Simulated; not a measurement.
**Surface bands of Hf(0001), 13 layers**

Which states of Hf(0001), 13 layers live at the surface?

Method: plane-wave DFT, PBE, built-in PAW, in the first sound run; inputs show where later runs differ.

## (1) The starting structure

The cell holds 13 atoms: 13 Hf. Cell: a = 3.200 Å, b = 3.200 Å, c = 48.374 Å, α = 90.0°, β = 90.0°, γ = 60.0°. Vacuum lies along c.

## (2) Relaxation

The structure is relaxed first, because levels and dipoles at a surface follow the positions of the outer atoms.

The input, input.yaml:

```yaml
crystal:
  lattice:
    - [3.2, 0.0, 0.0]
    - [1.6, 2.7712812921, 0.0]
    - [0.0, 0.0, 48.3744]
  atoms:
    - { symbol: Hf, position: [0.0, 0.0, 0.1860488192] }
    - { symbol: Hf, position: [0.6666666667, 0.6666666667, 0.238374016] }
    - { symbol: Hf, position: [0.0, 0.0, 0.2906992128] }
    - { symbol: Hf, position: [0.6666666667, 0.6666666667, 0.3430244096] }
    - { symbol: Hf, position: [0.0, 0.0, 0.3953496064] }
    - { symbol: Hf, position: [0.6666666667, 0.6666666667, 0.4476748032] }
    - { symbol: Hf, position: [0.0, 0.0, 0.5] }
    - { symbol: Hf, position: [0.6666666667, 0.6666666667, 0.5523251968] }
    - { symbol: Hf, position: [0.0, 0.0, 0.6046503936] }
    - { symbol: Hf, position: [0.6666666667, 0.6666666667, 0.6569755904] }
    - { symbol: Hf, position: [0.0, 0.0, 0.7093007872] }
    - { symbol: Hf, position: [0.6666666667, 0.6666666667, 0.761625984] }
    - { symbol: Hf, position: [0.0, 0.0, 0.8139511808] }
kpoints:
  mp_grid: { grid: [18, 18, 1] }
hamiltonian:
  xc: pbe
scf:
  occupations: { method: fermi_dirac, width: 0.1 }
  convergence: { dr2_threshold: 1.0e-08 }
efield:
  axis: 3
  dipole_correction: true
  ramp_position: 0.97
  ramp_width: 0.06
relax:
  f_tol: 0.01
  max_steps: 60
  constraints: [{ sites: [3, 4, 5, 6, 7, 8, 9] }]
output:
  write_potential: true
  write_density: true
  volumetric_format: npy
```

Run with:

```sh
> dft run input.yaml --threads 4 --pin off --max-ram 12288MiB --backend cpu --events-out ev --progress --plain --runs-dir out
```

Numbers of over 12 decimals in the logs are rounded to 6 here.

The log of the run:

```text
Engine: dft, aarch64-unknown-linux-gnu
Pseudopotentials: kind: paw
Pseudopotential: Hf, paw, valence charge 26, recommended cutoff 420 eV (normal), Hf.paw
Functional definition: PBE
  parameter kappa = 0.804
  parameter beta = 0.066725
  exchange = pbe_x(kappa = kappa, mu = beta*pi^2/3)
  correlation = pbe_c(beta = beta)
Crystal: 13 atoms, lattice volume = 428.989 Å³
Basis set: ecut = 420 eV, 8477 PW (Γ), exchange–correlation on 48×48×648 points (8 copies of the dense FFT grid, shifted against one another)
Bands: 203, of which v1, the nominal top of the filled ones, is band 169 counted from 1 (168 counted from 0)
Symmetry: 6 space group operations
k-points: 37 of 324 (time reversal used)
Non-local potential: Hf, projectors of the file, l = 0: 3, l = 1: 2, l = 2: 2, l = 3: 3
PAW form: soft (Blöchl's): semilocal exchange-correlation on the pseudo side does not see the compensation charge
PAW one-centre angular grid: Hf, 590 points (default); XC on 64 Gauss nodes
Initial density: superposition of atomic densities (neutral atoms: chi_scale 0, normalization atom), corrected by the library's trained network
Initial wavefunctions: pseudopotential atomic-orbital guess
Functional: x = pbe(κ = 0.804, μ = 0.219515), c = pbe(β = 0.066725)
SCF iter   1: F=—  HF=-204376.258992 eV  |F-HF|=—  |Δ(HF+E_count)|=         —  Δρ=1.08e-2  dr2=7.86e1  ethr=1.77e-3  p=0.000 e·Å  D=6.53e-13 V/Å  ΔV_dip=-0.00 eV  dr2_dipole=1.70e-7  V_vac-E_F(+/−)=4.72/4.72 eV  ⟨swp⟩=5.7  Hψ=23188  notcnv=0  defer=165
efield: sawtooth ramp at fractional position 0.9700 (set: `efield.ramp_position`, or a place that a band, a saddle search or an elastic batch's reference lends), width 0.0600; the density the first Hamiltonian is built on has a dipole p = 0.000 e·Å; the dipole correction subtracts the counter field D = 6.53e-13 V/Å, which shifts the + side's vacuum level by -0.00 eV against the − side's; the planar-averaged density in the ramp window peaks in size at 6.1e-5 e/Å³
preconditioner: auto → LDOS  [metal: Δε(μ)=0.007 eV  Ē_g=17.133 eV  σ=0.100 eV  W_gap=0.02  n_scr=166 (ndim 8)  ℏωp=31.7 eV  f_vac=0.305  D(μ)=15.00/eV (n_scr^D=140)  β→1.0]
SCF iter   2: F=—  HF=-204375.905871 eV  |F-HF|=—  |Δ(HF+E_count)|=   3.53e-1  Δρ=2.84e-3  dr2=1.54e0  ethr=1.77e-3  p=-0.000 e·Å  D=-4.56e-6 V/Å  ΔV_dip=0.00 eV  dr2_dipole=9.42e-7  V_vac-E_F(+/−)=4.24/4.24 eV  ⟨swp⟩=2.0  Hψ=9258  notcnv=0  defer=204
SCF iter   3: F=—  HF=-204375.890823 eV  |F-HF|=—  |Δ(HF+E_count)|=   1.50e-2  Δρ=1.29e-3  dr2=5.45e-2  ethr=4.56e-4  p=-0.000 e·Å  D=-6.39e-7 V/Å  ΔV_dip=0.00 eV  dr2_dipole=6.18e-8  V_vac-E_F(+/−)=4.37/4.37 eV  ⟨swp⟩=2.0  Hψ=8398  notcnv=0  defer=209
SCF iter   4: F=—  HF=-204375.886285 eV  |F-HF|=—  |Δ(HF+E_count)|=   4.54e-3  Δρ=3.02e-4  dr2=5.09e-4  ethr=1.61e-5  p=-0.000 e·Å  D=-5.95e-7 V/Å  ΔV_dip=0.00 eV  dr2_dipole=9.90e-8  V_vac-E_F(+/−)=4.35/4.35 eV  ⟨swp⟩=2.1  Hψ=13922  notcnv=0  defer=209
SCF iter   5: F=—  HF=-204375.886270 eV  |F-HF|=—  |Δ(HF+E_count)|=   1.48e-5  Δρ=1.23e-4  dr2=1.06e-4  ethr=1.51e-7  p=-0.000 e·Å  D=-5.69e-7 V/Å  ΔV_dip=0.00 eV  dr2_dipole=1.17e-8  V_vac-E_F(+/−)=4.35/4.35 eV  ⟨swp⟩=2.2  Hψ=13998  notcnv=0  defer=209
SCF iter   6: F=—  HF=-204375.886306 eV  |F-HF|=—  |Δ(HF+E_count)|=   3.63e-5  Δρ=6.35e-5  dr2=1.56e-5  ethr=3.13e-8  p=-0.000 e·Å  D=-3.80e-7 V/Å  ΔV_dip=0.00 eV  dr2_dipole=1.86e-8  V_vac-E_F(+/−)=4.36/4.36 eV  ⟨swp⟩=2.2  Hψ=13786  notcnv=0  defer=209
SCF iter   7: F=—  HF=-204375.886316 eV  |F-HF|=—  |Δ(HF+E_count)|=   9.57e-6  Δρ=1.94e-5  dr2=2.25e-6  ethr=4.62e-9  p=-0.000 e·Å  D=-2.42e-7 V/Å  ΔV_dip=0.00 eV  dr2_dipole=1.84e-10  V_vac-E_F(+/−)=4.36/4.36 eV  ⟨swp⟩=2.9  Hψ=15350  notcnv=0  defer=200
SCF iter   8: F=—  HF=-204375.886318 eV  |F-HF|=—  |Δ(HF+E_count)|=   2.06e-6  Δρ=9.03e-6  dr2=1.26e-6  ethr=6.66e-10  p=-0.000 e·Å  D=-1.20e-7 V/Å  ΔV_dip=0.00 eV  dr2_dipole=6.13e-13  V_vac-E_F(+/−)=4.36/4.36 eV  ⟨swp⟩=2.4  Hψ=14191  notcnv=0  defer=200
SCF iter   9: F=—  HF=-204375.886318 eV  |F-HF|=—  |Δ(HF+E_count)|=   3.63e-7  Δρ=3.39e-6  dr2=8.30e-8  ethr=3.72e-10  p=-0.000 e·Å  D=-6.28e-8 V/Å  ΔV_dip=0.00 eV  dr2_dipole=2.41e-11  V_vac-E_F(+/−)=4.36/4.36 eV  ⟨swp⟩=2.0  Hψ=11120  notcnv=0  defer=200
SCF iter  10: F=—  HF=-204375.886318 eV  |F-HF|=—  |Δ(HF+E_count)|=   8.74e-8  Δρ=1.40e-6  dr2=2.59e-8  ethr=2.96e-12  p=-0.000 e·Å  D=-2.38e-8 V/Å  ΔV_dip=0.00 eV  dr2_dipole=4.73e-11  V_vac-E_F(+/−)=4.36/4.36 eV  ⟨swp⟩=11.3  Hψ=66159  notcnv=0
SCF iter  11: F=—  HF=-204375.886318 eV  |F-HF|=—  |Δ(HF+E_count)|=   9.31e-9  Δρ=6.46e-7  dr2=2.01e-8  ethr=2.96e-12  p=-0.000 e·Å  D=-1.13e-8 V/Å  ΔV_dip=0.00 eV  dr2_dipole=9.19e-13  V_vac-E_F(+/−)=4.36/4.36 eV  ⟨swp⟩=10.4  Hψ=57330  notcnv=0
SCF iter  12: F=—  HF=-204375.886319 eV  |F-HF|=—  |Δ(HF+E_count)|=   2.91e-9  Δρ=4.29e-7  dr2=1.20e-8  ethr=5.94e-12  p=-0.000 e·Å  D=-8.96e-9 V/Å  ΔV_dip=0.00 eV  dr2_dipole=2.35e-13  V_vac-E_F(+/−)=4.36/4.36 eV  ⟨swp⟩=1.2  Hψ=7307  notcnv=0  defer=200
SCF iter  13: F=-204375.886319 eV  HF=-204375.886319 eV  |F-HF|=9.31e-10  |Δ(HF+E_count)|=   2.33e-9  Δρ=1.53e-7  dr2=1.62e-9  ethr=2.96e-12  p=-0.000 e·Å  D=-3.93e-9 V/Å  ΔV_dip=0.00 eV  dr2_dipole=7.94e-13  V_vac-E_F(+/−)=4.36/4.36 eV  ⟨swp⟩=8.6  Hψ=47732  notcnv=0
SCF 1 converged in 13 iterations: F = -204375.886319 eV  dr2 = 1.62e-9
  greatest PAW one-centre occupation: 0.999 electrons in one spin orbital (limit 2), on the Hf atom at site 12 (counted from 0), in its partial waves of l = 0
relax step   1: F+E_penalty+E_count = -204375.88631850 eV  Δ(F+E_penalty+E_count) = +0.000e0 eV  max|allowed force component| = 7.006e-1 eV/Å  Δτ_max = 0.0000 Å  (13 SCF iters, accepted)
Initial density: handed on by an earlier stage of this run
Initial wavefunctions: those handed on with the density
iter 1 solved again at ethr=1.48e-3 eV; its pass at ethr=3.10e-3 eV (dr2=5.01e0 eV) is discarded
SCF iter   1: F=—  HF=-204376.105044 eV  |F-HF|=—  |Δ(HF+E_count)|=         —  Δρ=8.18e-3  dr2=5.36e0  ethr=1.48e-3  p=-0.000 e·Å  D=-3.93e-9 V/Å  ΔV_dip=0.00 eV  dr2_dipole=2.86e-10  V_vac-E_F(+/−)=4.39/4.39 eV  ⟨swp⟩=1.0  Hψ=22956  notcnv=0  defer=116
[...]
relax step   4: F+E_penalty+E_count = -204375.98955873 eV  Δ(F+E_penalty+E_count) = -3.024e-4 eV  max|allowed force component| = 8.685e-2 eV/Å  Δτ_max = 0.0195 Å  (9 SCF iters, accepted)
SCF iter   1: F=—  HF=-204375.994955 eV  |F-HF|=—  |Δ(HF+E_count)|=         —  Δρ=1.17e-3  dr2=8.70e-2  ethr=3.16e-4  p=-0.000 e·Å  D=-4.77e-10 V/Å  ΔV_dip=0.00 eV  dr2_dipole=9.22e-13  V_vac-E_F(+/−)=4.34/4.34 eV  ⟨swp⟩=2.2  Hψ=9952  notcnv=0  defer=213
efield: sawtooth ramp at fractional position 0.9700 (set: `efield.ramp_position`, or a place that a band, a saddle search or an elastic batch's reference lends), width 0.0600; the density the first Hamiltonian is built on has a dipole p = -0.000 e·Å; the dipole correction subtracts the counter field D = -4.77e-10 V/Å, which shifts the + side's vacuum level by +0.00 eV against the − side's; the planar-averaged density in the ramp window peaks in size at 5.8e-7 e/Å³
preconditioner: auto → LDOS  [metal: Δε(μ)=0.005 eV  Ē_g=17.116 eV  σ=0.100 eV  W_gap=0.01  n_scr=166 (ndim 8)  ℏωp=31.7 eV  f_vac=0.307  D(μ)=12.45/eV (n_scr^D=64)  β→1.0]
SCF iter   2: F=—  HF=-204375.992171 eV  |F-HF|=—  |Δ(HF+E_count)|=   2.78e-3  Δρ=4.69e-4  dr2=8.15e-3  ethr=2.57e-5  p=0.000 e·Å  D=6.79e-8 V/Å  ΔV_dip=-0.00 eV  dr2_dipole=2.57e-11  V_vac-E_F(+/−)=4.32/4.32 eV  ⟨swp⟩=1.0  Hψ=8658  notcnv=0  defer=214
SCF iter   3: F=—  HF=-204375.991760 eV  |F-HF|=—  |Δ(HF+E_count)|=   4.11e-4  Δρ=1.78e-4  dr2=4.04e-4  ethr=2.41e-6  p=0.000 e·Å  D=1.64e-8 V/Å  ΔV_dip=-0.00 eV  dr2_dipole=3.61e-12  V_vac-E_F(+/−)=4.33/4.33 eV  ⟨swp⟩=2.0  Hψ=11639  notcnv=0  defer=214
SCF iter   4: F=—  HF=-204375.991695 eV  |F-HF|=—  |Δ(HF+E_count)|=   6.48e-5  Δρ=5.86e-5  dr2=9.54e-5  ethr=1.19e-7  p=0.000 e·Å  D=2.04e-8 V/Å  ΔV_dip=-0.00 eV  dr2_dipole=1.40e-11  V_vac-E_F(+/−)=4.33/4.33 eV  ⟨swp⟩=2.0  Hψ=13419  notcnv=0  defer=214
SCF iter   5: F=—  HF=-204375.991728 eV  |F-HF|=—  |Δ(HF+E_count)|=   3.36e-5  Δρ=1.86e-5  dr2=3.89e-6  ethr=2.82e-8  p=0.000 e·Å  D=1.55e-8 V/Å  ΔV_dip=-0.00 eV  dr2_dipole=1.61e-11  V_vac-E_F(+/−)=4.33/4.33 eV  ⟨swp⟩=2.0  Hψ=11782  notcnv=0  defer=214
SCF iter   6: F=—  HF=-204375.991714 eV  |F-HF|=—  |Δ(HF+E_count)|=   1.47e-5  Δρ=7.53e-6  dr2=1.80e-6  ethr=1.15e-9  p=0.000 e·Å  D=1.07e-8 V/Å  ΔV_dip=-0.00 eV  dr2_dipole=1.38e-11  V_vac-E_F(+/−)=4.33/4.33 eV  ⟨swp⟩=2.3  Hψ=12100  notcnv=0  defer=214
SCF iter   7: F=—  HF=-204375.991714 eV  |F-HF|=—  |Δ(HF+E_count)|=   1.65e-7  Δρ=3.43e-6  dr2=3.00e-7  ethr=5.33e-10  p=0.000 e·Å  D=4.55e-9 V/Å  ΔV_dip=-0.00 eV  dr2_dipole=4.47e-12  V_vac-E_F(+/−)=4.33/4.33 eV  ⟨swp⟩=2.0  Hψ=11138  notcnv=0  defer=214
SCF iter   8: F=—  HF=-204375.991714 eV  |F-HF|=—  |Δ(HF+E_count)|=   4.92e-8  Δρ=1.17e-6  dr2=2.10e-8  ethr=8.88e-11  p=0.000 e·Å  D=3.47e-9 V/Å  ΔV_dip=-0.00 eV  dr2_dipole=3.79e-11  V_vac-E_F(+/−)=4.33/4.33 eV  ⟨swp⟩=2.1  Hψ=11827  notcnv=0  defer=214
SCF iter   9: F=-204375.991714 eV  HF=-204375.991714 eV  |F-HF|=2.10e-9  |Δ(HF+E_count)|=   9.26e-9  Δρ=5.82e-7  dr2=5.44e-9  ethr=2.96e-12  p=0.000 e·Å  D=1.83e-9 V/Å  ΔV_dip=-0.00 eV  dr2_dipole=1.35e-12  V_vac-E_F(+/−)=4.33/4.33 eV  ⟨swp⟩=11.3  Hψ=64187  notcnv=0
SCF 5 converged in 9 iterations: F = -204375.991714 eV  dr2 = 5.44e-9
relax step   5: F+E_penalty+E_count = -204375.99171401 eV  Δ(F+E_penalty+E_count) = -2.155e-3 eV  max|allowed force component| = 6.255e-3 eV/Å  Δτ_max = 0.0195 Å  (9 SCF iters, accepted)
NSCF: frozen V_eff on 37 k-points
the band table was solved once a step of the walk had ended and its energy, with any forces and stress, was formed, with the checks that follow a solve (27831 applications of the Hamiltonian). They found nothing against the state; the energy, forces and stress were not computed again (output.eigenvalues in the input reference)
WARN: The output density's exchange-correlation potential varies sharply where the density is thin. Do not read a vacuum level from v_tot or v_xc, or from such a field of the output density. On a cell that repeats whose density bears no net charge and no dipole along the vacuum's axis use v_es (v_loc + v_h of the components); under efield.dipole_correction with no amplitude use v_es + v_field, which holds any externa [...]
SCF converged after 9 iterations
Free energy (F): -204375.991714 eV
Harris-Foulkes:  -204375.991714 eV  (|F-HF|=2.10e-9)
Internal energy: -204375.568087 eV  (E = F + TS)
E sigma→0 (E₀):  -204375.779901 eV
Entropy (-TS):   -0.423627 eV (-32.587 meV/atom)
Fermi energy:    12.147982 eV
Dipole field:    D = 0.000001 V/Å  (p = 0.000003 e·Å, saw-weighted, corrected)
Work function:   Φ+ = 4.3336 eV   Φ− = 4.3337 eV
Levels:          The Fermi level and band energies are counted from a zero that moves with the ramp; work functions are not
--- Per-component energies (eV) ---
  E_band       = -2148.433375
  E_kinetic    = 5512.605300
  E_local      = -1040625.787018  (includes V_loc(G=0)·N_el)
  E_nonlocal   = -16176.667641
  E_hartree    = 517057.383875
  E_xc         = -3899.815475
  E_vxc        = -3458.151555  (∫ρ·V_xc dr)
  E_paw        = -90061.282744  (= ΣΔE_a)
  E_vpaw       = 18484.814563  (= ΣTr[D̂ρ^β])
  E_aug_tail   = -0.000016  (compensation charges beyond the density's cutoff)
  E_efield     = 0.000000  (sawtooth field / dipole correction)
  E_vefield    = 0.000000  (∫n·V_field dr)
  E_ewald      = 423817.995632
  E_smearing   = -0.423627  (= −TS)
  E_closure    = 0.000000  (closes the sum)
  Σ components = -204375.991714   (vs F -204375.991714, Δ=0.00e0)
--- Forces (eV/Å), atoms counted from 1 ---
  atom   1  Hf     0.00000000     0.00000000     0.00625468
  atom   2  Hf     0.00000000    -0.00000000    -0.00191936
  atom   3  Hf     0.00000000     0.00000000    -0.00158260
  atom   4  Hf     0.00000000    -0.00000000    -0.05077554
  atom   5  Hf    -0.00000000     0.00000000     0.01765418
  atom   6  Hf    -0.00000000    -0.00000000     0.00088656
  atom   7  Hf    -0.00000000     0.00000000     0.00000025
  atom   8  Hf     0.00000000    -0.00000000    -0.00088674
  atom   9  Hf     0.00000000     0.00000000    -0.01765404
  atom  10  Hf    -0.00000000    -0.00000000     0.05077532
  atom  11  Hf    -0.00000000     0.00000000     0.00158276
  atom  12  Hf     0.00000000    -0.00000000     0.00191872
  atom  13  Hf    -0.00000000     0.00000000    -0.00625476
  max |Σ_I F_I| component: 5.76e-7 eV/Å
--- Band table (eV; the first three rows and the last of 37) ---
  k-point 0: bands = [... 165 lower, 12.9863, 13.1226, 13.1226, 13.1340, 13.1340, 13.1690, 13.1690, 13.2010, ... 30 higher]
  k-point 1: bands = [... 165 lower, 12.9205, 13.0067, 13.0140, 13.0415, 13.0681, 13.1142, 13.1272, 13.1914, ... 30 higher]
  k-point 2: bands = [... 165 lower, 12.6233, 12.6578, 12.7084, 12.7392, 12.7812, 12.9445, 12.9549, 13.0948, ... 30 higher]
  k-point 36: bands = [... 165 lower, 10.8168, 11.0165, 11.0165, 11.9790, 11.9924, 12.0298, 12.0912, 12.1011, ... 30 higher]
--- Relaxed structure (5 steps of the walk, 4 accepted, 0 SCFs on fresh bases) ---
  F+E_penalty+E_count = -204375.99171401 eV   max|allowed force component| = 6.255e-3 eV/Å
  atoms:
    - { symbol: Hf, position: [9.72768977711365e-19, 0, 0.187788] }
    - { symbol: Hf, position: [0.666667, 0.666667, 0.237012] }
    - { symbol: Hf, position: [1.5981946980204936e-19, 0, 0.290985] }
    - { symbol: Hf, position: [0.666667, 0.666667, 0.3430244096] }
    - { symbol: Hf, position: [0.0, 0.0, 0.3953496064] }
    - { symbol: Hf, position: [0.666667, 0.666667, 0.447675] }
    - { symbol: Hf, position: [0.0, 0.0, 0.5] }
    - { symbol: Hf, position: [0.666667, 0.666667, 0.5523251968] }
    - { symbol: Hf, position: [0.0, 0.0, 0.6046503936] }
    - { symbol: Hf, position: [0.666667, 0.666667, 0.656976] }
    - { symbol: Hf, position: [-1.598200305036567e-19, 0, 0.709015] }
    - { symbol: Hf, position: [0.666667, 0.666667, 0.762988] }
    - { symbol: Hf, position: [-9.727708278440513e-19, 0, 0.812212] }
```

The job ended after 16 min (4 threads of Arm Neoverse V1, shared host; peak memory 3.4 GiB; 63 min of CPU time).

Relaxation path:

| step | energy less that of the first step (eV) | largest force component (eV/Å) |
| --- | --- | --- |
| 1 | 0.0000 | 0.7006 |
| 2 | 0.0222 | 0.9872 |
| 3 | -0.1029 | 0.1214 |
| 4 | -0.1032 | 0.0869 |
| 5 | -0.1054 | 0.0063 |

Relaxation step 2 was tried and not accepted.

Forces are held to the 6 operations that the run works with; a distortion that breaks them can't arise in this run.

The atoms that moved most (Å):

| atom | dx | dy | dz | length |
| --- | --- | --- | --- | --- |
| Hf13 | 0.000 | 0.000 | -0.084 | 0.084 |
| Hf1 | 0.000 | 0.000 | 0.084 | 0.084 |
| Hf2 | 0.000 | 0.000 | -0.066 | 0.066 |
| Hf12 | 0.000 | 0.000 | 0.066 | 0.066 |
| Hf11 | 0.000 | 0.000 | -0.014 | 0.014 |
| Hf3 | 0.000 | 0.000 | 0.014 | 0.014 |

Numbers from this step:

* energy at zero smearing: -204375.7799 eV
* work function, upper face: 4.334 eV

The relaxation took 5 steps and lowered the energy by 0.11 eV; the largest force on the free atoms ends at 0.0063 eV/Å.

The work function of the upper face is 4.33 eV.

(Part 1 of 3 ends here.)

[Logs are printed without paths, hosts, clocks, repeated set-up lines and the standing remarks that a program may print on its own settings, such as how far it seeks lower states.]

[Hosts, paths, dates, database ids (printed as entryN), source tags and the programs' standing remarks are cut or masked in the printed files.]

[Maps of the electrostatic potential energy from the program leave out the sawtooth potential of an applied field or a dipole correction, so their vacuum need not be flat; planar profiles and work functions include it.]
